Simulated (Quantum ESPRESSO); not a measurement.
Records of electronic-structure calculations.

**Evanescent states of BaF2, fluorite type, lattice constant set to 6.185 Å**

It takes space group Fm-3m (No. 225, cubic). The conventional cell has a = 6.185 Å, b = 6.185 Å, c = 6.185 Å, α = 90.00°, β = 90.00°, γ = 90.00°. Nearest to Ba lie 8 F at 2.68 Å. F has 4 Ba at 2.68 Å nearest. Farther neighbours and most contacts between anions are not listed.

```
method                                                               : plane-wave DFT, LDA, PseudoDojo norm-conserving pseudopotentials (and 1 further level or step)
program                                                              : Quantum ESPRESSO 7.5
settings of one run                                                  : cutoff 72 Ry, fixed occupations, nbnd 28, SCF threshold 1.00e-9 Ry, dojo-sr-lda-0.4.1-standard potentials, 6×6×4 k-mesh, mpi ranks 2, pools 2, omp threads 1
cost                                                                 : 3 runs, 86 min in all on 2 MPI ranks of Intel Xeon Platinum 8488C (Sapphire Rapids), shared host (the runs of this entry)
notes                                                                : A semilocal gap is too small, often by a third to a half and by more in narrow-gap crystals, so real barriers decay faster. Spin-orbit coupling is left out; depending on the atoms that carry the levels of interest, it can split and shift them by tens to hundreds of meV.
gap on the SCF mesh                                                  : 6.46 eV
smallest κ at mid-gap among the four k points, at the zone centre    : 0.501 Å⁻¹
peak of the smallest κ in the stop band at the zone centre           : 0.505 Å⁻¹
peak of the smallest κ in the stop band at (1/2, 0)                  : 0.842 Å⁻¹
peak of the smallest κ in the stop band at (1/2, 1/2)                : 0.917 Å⁻¹
peak of the smallest κ in the stop band at (1/4, 0)                  : 0.619 Å⁻¹
energy of the peak at the zone centre, over the highest filled level : 2.70 eV
```

With a gap of 6.46 eV on the mesh, the smallest κ at mid-gap among the four k points, at the zone centre is 0.501 Å⁻¹ (LDA, PseudoDojo norm-conserving). For a barrier with the Fermi level at mid-gap the slowest state found, at the zone centre, loses a factor of ten in probability every 2.3 Å or so.

[Logs are printed without paths, hosts, clocks, repeated set-up lines and the standing remarks that a program may print on its own settings, such as how far it seeks lower states.]

[Hosts, paths, dates, database ids (printed as entryN), source tags and the programs' standing remarks are cut or masked in the printed files.]

[Maps of the electrostatic potential energy from the unnamed code leave out the sawtooth potential of an applied field or a dipole correction, so their vacuum need not be flat; planar profiles and work functions include it.]
